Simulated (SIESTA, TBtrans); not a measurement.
# 15 atomic layers of Ge(001) between CoSi2(001) leads (relaxed at zero bias, lead layers held): electron transport, part 3 of 3

A study of how the conductance of 15 atomic layers of Ge(001) between CoSi2(001) leads (relaxed at zero bias, lead layers held) changes with the level of theory. The current runs along the third cell vector; the first and last atoms are layers of the leads.

SIESTA 5.4.2 and TBtrans 5.4.2; PBE, numerical atomic orbitals (DZP), PseudoDojo norm-conserving files converted to PSML; other levels are named step by step (the session's first sound run).

So far, conductance (G₀): step 5 (T(E) at 0 V, case PBE, DZP, periodic) 0.0637. Also open channels of the lead: step 5 1.30.

### Step 6. The junction at zero bias, case basis SZP

This step: PBE, numerical atomic orbitals (SZP), PseudoDojo norm-conserving files converted to PSML; periodic run of the junction (SIESTA 5.4.2).

Changed here: basis SZP. A smaller basis is cheaper as a rule and a larger one more complete; the conductance shows what that is worth. The electrode was run again at this level first.

The input, DEV.fdf:

```
SystemLabel DEV
NumberOfAtoms 53
NumberOfSpecies 3
%block ChemicalSpeciesLabel
  1 27 Co
  2 14 Si
  3 32 Ge
%endblock ChemicalSpeciesLabel
LatticeConstant 1.0 Ang
%block LatticeVectors
  3.818377 0.000000 0.000000
  0.000000 3.818377 0.000000
  0.000000 0.000000 56.594000
%endblock LatticeVectors
AtomicCoordinatesFormat Ang
%block AtomicCoordinatesAndAtomicSpecies
  0.000000 0.000000 0.675000 1
  1.909188 0.000000 2.025000 2
  0.000000 1.909188 2.025000 2
  1.909188 1.909188 3.375000 1
  1.909188 0.000000 4.725000 2
  0.000000 1.909188 4.725000 2
  0.000000 0.000000 6.075000 1
  1.909188 0.000000 7.425000 2
  0.000000 1.909188 7.425000 2
  1.909188 1.909188 8.775000 1
  1.909188 0.000000 10.125000 2
  0.000000 1.909188 10.125000 2
  0.000001 0.000001 11.435436 1
  1.909194 0.000001 12.701070 2
  0.000001 1.909194 12.710311 2
  1.909189 1.909189 14.089427 1
  1.909188 0.000001 15.250899 2
  0.000000 1.909188 15.398424 2
  -0.000001 -0.000000 17.034194 3
  1.909188 0.000000 18.699982 3
  1.909188 1.909189 20.207848 3
  -0.000000 1.909188 21.695164 3
  -0.000000 -0.000000 23.169624 3
  1.909188 -0.000000 24.646973 3
  1.909188 1.909188 26.130666 3
  -0.000000 1.909188 27.618592 3
  -0.000000 -0.000000 29.107672 3
  1.909188 -0.000000 30.592853 3
  1.909188 1.909188 32.070620 3
  -0.000000 1.909189 33.545538 3
  -0.000000 0.000000 35.035002 3
  1.909188 -0.000001 36.543190 3
  1.909188 1.909188 38.212348 3
  1.909189 -0.000000 40.007988 2
  -0.000001 1.909189 39.855228 2
  0.000000 -0.000001 41.172451 1
  1.909188 -0.000000 42.576833 2
  -0.000000 1.909191 42.568398 2
  1.909188 1.909188 43.854046 1
  1.909188 -0.000000 45.191397 2
  -0.000000 1.909188 45.176852 2
  0.000000 0.000000 46.469000 1
  1.909188 0.000000 47.819000 2
  0.000000 1.909188 47.819000 2
  1.909188 1.909188 49.169000 1
  1.909188 0.000000 50.519000 2
  0.000000 1.909188 50.519000 2
  0.000000 0.000000 51.869000 1
  1.909188 0.000000 53.219000 2
  0.000000 1.909188 53.219000 2
  1.909188 1.909188 54.569000 1
  1.909188 0.000000 55.919000 2
  0.000000 1.909188 55.919000 2
%endblock AtomicCoordinatesAndAtomicSpecies
XC.Functional GGA
XC.Authors PBE
PAO.BasisSize SZP
PAO.EnergyShift 0.01 Ry
PAO.SplitNorm 0.15
Mesh.Cutoff 300 Ry
ElectronicTemperature 300 K
Spin non-polarized
MaxSCFIterations 200
SCF.MustConverge true
SCF.DM.Tolerance 0.0001
SCF.H.Tolerance 0.001 eV
SCF.Mixer.Method Pulay
SCF.Mixer.Weight 0.05
SCF.Mixer.History 10
WriteMullikenPop 1
%block kgrid.MonkhorstPack
  6 0 0 0.0
  0 6 0 0.0
  0 0 2 0.0
%endblock kgrid.MonkhorstPack
%block TS.Elecs
  Left
  Right
%endblock TS.Elecs
%block TS.Elec.Left
  HS ELEC.TSHS
  DM-init bulk
  chemical-potential Left
  semi-inf-direction -A3
  electrode-position 1
  bulk true
  Eta 0.0001 eV
  Out-of-core true
  tbt.Out-of-core false
%endblock TS.Elec.Left
%block TS.Elec.Right
  HS ELEC.TSHS
  DM-init bulk
  chemical-potential Right
  semi-inf-direction +A3
  electrode-position end -1
  bulk true
  Eta 0.0001 eV
  Out-of-core true
  tbt.Out-of-core false
%endblock TS.Elec.Right
%block TS.ChemPots
  Left
  Right
%endblock TS.ChemPots
%block TS.ChemPot.Left
  mu V/2
  contour.eq
    begin
      C-Left
      T-Left
    end
%endblock TS.ChemPot.Left
%block TS.Contour.C-Left
  part circle
  from -120.0 eV + V/2 to -10 kT + V/2
  points 40
  method g-legendre
%endblock TS.Contour.C-Left
%block TS.Contour.T-Left
  part tail
  from prev to inf
  points 10
  method g-fermi
%endblock TS.Contour.T-Left
%block TS.ChemPot.Right
  mu -V/2
  contour.eq
    begin
      C-Right
      T-Right
    end
%endblock TS.ChemPot.Right
%block TS.Contour.C-Right
  part circle
  from -120.0 eV - V/2 to -10 kT - V/2
  points 40
  method g-legendre
%endblock TS.Contour.C-Right
%block TS.Contour.T-Right
  part tail
  from prev to inf
  points 10
  method g-fermi
%endblock TS.Contour.T-Right
TS.Elecs.Neglect.Principal true
TS.Contours.Eq.Pole 2.5 eV
%block TS.Contours.nEq
  neq
%endblock TS.Contours.nEq
%block TS.Contour.nEq.neq
  part line
  from -|V|/2 - 5 kT to |V|/2 + 5 kT
  delta 0.02 eV
  method mid-rule
%endblock TS.Contour.nEq.neq
SaveElectrostaticPotential true
DM.UseSaveDM true
SolutionMethod diagon
TS.HS.Save true
```

Command:

```console
$ OMP_NUM_THREADS=1 mpirun -n 8 siesta DEV.fdf > szp.scf0.out
```

Output:

```text
[...]
initatomlists: Number of atoms, orbitals, and projectors:     53   600   954
siesta: k-grid: Number of k-points = 46
Attempting to read DM from file... Failed...
InitMesh: MESH = 40 x 40 x 600 = 960000
[...]
iscf     Eharris(eV)        E_KS(eV)     FreeEng(eV)     dDmax    Ef(eV) dHmax(eV)
[...]
scf:   29   -89389.345815   -89389.345817   -89389.384923  0.000034 -4.169292  0.004226
   scf:   30   -89389.345825   -89389.345821   -89389.384924  0.000053 -4.169173  0.002080
   scf:   31   -89389.345837   -89389.345829   -89389.384925  0.000086 -4.168946  0.002126
   scf:   32   -89389.345830   -89389.345829   -89389.384926  0.000021 -4.168868  0.000954
[...]
SCF Convergence by DM+H criterion
max |DM_out - DM_in|         :     0.0000209168
max |H_out - H_in|      (eV) :     0.0009540635
SCF cycle converged after 32 iterations
siesta:         Total =  -89389.345829
siesta:         Fermi =      -4.168868
Job completed
```

Elapsed: 13 min, on 8 MPI ranks of Arm Neoverse N1, shared host; peak memory 2.1 GiB.

This step gave:

| Property | Result |
| --- | --- |
| free energy | -89389.3849 eV |
| Fermi energy | -4.169 eV |
| orbitals | 600 |
| lead step | -0.03585 eV |

Counted from each run's Fermi level, the end layer's on-site energies lie 0.036 eV from those of the bulk electrode, a small step on average. The largest force on an atom between the electrode layers is 0.90 eV/Å.

### Step 7. Transmission at zero bias, case basis SZP

This step: PBE, numerical atomic orbitals (SZP), PseudoDojo norm-conserving files converted to PSML; Hamiltonian of the periodic cell between leads' self-energies (TBtrans 5.4.2).

The input, TBT.fdf:

```
TS.Voltage 0 eV
TBT.HS DEV.TSHS
%block TBT.k
  8 0 0 0.0
  0 8 0 0.0
  0 0 1 0.0
%endblock TBT.k
%block TBT.Contour.line
  from -1.02 eV to 1.02 eV
  delta 0.04 eV
  method mid-rule
%endblock TBT.Contour.line
TBT.T.Bulk true
TBT.DOS.Gf true
TBT.T.Eig 3
TBT.Elecs.Eta 0.0001 eV
%include DEV.fdf
```

Command:

```console
$ OMP_NUM_THREADS=1 mpirun -n 8 tbtrans TBT.fdf > szp.tbt0.out
```

Output:

```text
[set-up: chosen lines alone; mixer, timer, moment and ruler lines and repeats of a warning are left out throughout]
                           *  WELCOME TO TBtrans  *
reinit: Reading from file TBT.fdf
reinit: System Label: DEV
tbt: Number of transport k-points = 34
tbt: Electronic temperature (reference)             =  300.0000 K
tbt: No applied bias
tbt:           >> Electrodes <<
tbt: >> Left
tbt:   Chemical shift                               =    0.000000 eV
tbt:   Electronic temperature                       =  300.000000 K
[...]
tbt:   Electronic temperature                       =  300.000000 K
tbt:   Electrode self-energy imaginary Eta          =  0.1000E-03 eV
ts:              >> TBtrans contour <<
 Left principal cell is perfect!
 Right principal cell is perfect!
Region (29): [A]-device
  [ 13 -- 41 ]
  [ 1 -- 12 ]
  [ 13 -- 19 ]
  [ 42 -- 53 ]
  [ 34 -- 41 ]
Region (6): [TRI] device region
tbt: [memory] sum of electrode and sparse: 20.770 MB
tbt: Estimated file size of DEV.TBT.nc: 4.017 MB
[...]
Currents (ensure entire Fermi function window):
Left -> Right, V [V] / I [A]:  0.00000     V /  0.00000     A
Left -> Right, V [V] / P [W]:  0.00000     V /  0.00000     W
```

The job ended after 68 s (8 MPI ranks; peak memory 0.49 GiB).

This step gave:

```yaml
transmission_at_the_fermi_level: 0.05537
conductance: 0.05681 G₀
conductance_per_area: 3.02e13 S/m²
thermopower: 41.53 μV/K
```

One spin. Transmission against energy, zero at the Fermi level:

```tsv
energy (eV)	transmission
-1.000	0.173
-0.920	0.166
-0.840	0.223
-0.800	0.190
-0.720	0.178
-0.600	0.128
-0.520	0.104
-0.440	0.103
-0.320	0.134
-0.280	0.148
-0.240	0.134
-0.160	0.107
-0.040	0.0712
0.000	0.0554
0.040	0.0423
0.160	0.0309
0.240	0.0362
0.320	0.0185
0.440	0.0151
0.520	0.0154
0.600	0.0185
0.720	0.0231
0.800	0.0328
0.920	0.0758
1.000	0.0550
```

The conductance is 0.0568 G0, 11 % under that of the case PBE, DZP, periodic. The largest eigenchannels at the Fermi level pass 0.041, 0.012 and 0.0021 (means over the transverse mesh). The thermopower is positive, since T(E) falls through the Fermi level. Per area that is a resistance of 0.0331 Ω µm².

### Step 8. The ladder of levels

This step: transmission of one junction over levels of basis, functional and code, with cost (SIESTA post-processed).

The levels are set side by side. They share one geometry, unless a row names other leads, so they differ by the settings that each row names.

Times from shared hosts. Ladder, by row:

```tsv
level	program	T at E_F, sum over listed spins	conductance (G0)	r.m.s. of T(E) from the first row	core-minutes, all zero-bias steps
PBE, DZP, periodic	TBtrans	0.06294	0.06375	0	238.4
basis SZP	TBtrans	0.05538	0.05681	0.01334	111.7
```

1e-10 stands for smaller values and for energies where a level's lead has no channel. Transmission against energy, zero at the Fermi level:

```tsv
energy (eV)	PBE, DZP, periodic	basis SZP
-1.000	0.152	0.173
-0.960	0.161	0.158
-0.920	0.214	0.166
-0.880	0.211	0.164
-0.840	0.201	0.223
-0.800	0.190	0.190
-0.720	0.177	0.178
-0.680	0.170	0.170
-0.640	0.146	0.160
-0.600	0.163	0.128
-0.560	0.115	0.110
-0.520	0.106	0.104
-0.440	0.103	0.103
-0.400	0.106	0.108
-0.360	0.114	0.118
-0.280	0.150	0.148
-0.240	0.148	0.134
-0.200	0.128	0.116
-0.120	0.103	0.0993
-0.080	0.0921	0.0868
-0.040	0.0778	0.0712
0.000	0.0629	0.0554
0.040	0.0494	0.0423
0.080	0.0387	0.0328
0.120	0.0343	0.0275
0.200	0.0483	0.0397
0.240	0.0336	0.0362
0.280	0.0227	0.0207
0.360	0.0211	0.0184
0.400	0.0208	0.0171
0.440	0.0195	0.0151
0.520	0.0214	0.0154
0.560	0.0236	0.0166
0.640	0.0284	0.0223
0.680	0.0308	0.0224
0.720	0.0324	0.0231
0.800	0.0381	0.0328
0.840	0.0485	0.0399
0.880	0.0697	0.0529
0.920	0.0757	0.0758
0.960	0.0538	0.0714
1.000	0.0445	0.0550
```

### Step 9. Summary of results

| Property | Result |
| --- | --- |
| conductance, PBE, DZP, periodic | 0.0637 G₀ |
| conductance, basis SZP | 0.0568 G₀ |
| largest force component left on a free atom in the relaxation shown, at its settings | 0.0882 eV/Å |

The conductance is 0.0637 G0 by PBE, DZP, periodic and spans 0.0568 (basis SZP) to 0.0637 G0 (PBE, DZP, periodic) over the 2 levels of the ladder counted here; side tests aren't counted. So the choice hardly matters here. In the case PBE, DZP, periodic the junction passes 4.9 % of what the lead's channels allow. Among rungs that give a conductance the cost spans 112 to 238 core-minutes on shared hosts, where costs within about 30 % count as alike and the number of cycles enters too; no other level comes within 10 % of the conductance by PBE, DZP, periodic. The transverse mesh and the energy step were not refined, so the conductance is not shown to be converged. The barrier is strained to the lead's lattice, with one termination and registry; semilocal functionals give it too small a gap. Of the session's 8 records, 1 is not shown: repeated electrode runs and relaxations, cycles of the same form as earlier ones, some side tests of settings, or summaries that rest on unsound runs.

[Logs are printed without paths, hosts, clocks, repeated set-up lines and the standing remarks that a program may print on its own settings, such as how far it seeks lower states.]

[Hosts, paths, dates, database ids (printed as entryN), source tags and the programs' standing remarks are cut or masked in the printed files.]

[The hand estimate by Mott's formula is printed only where it lies within 25 % of the full integral.]
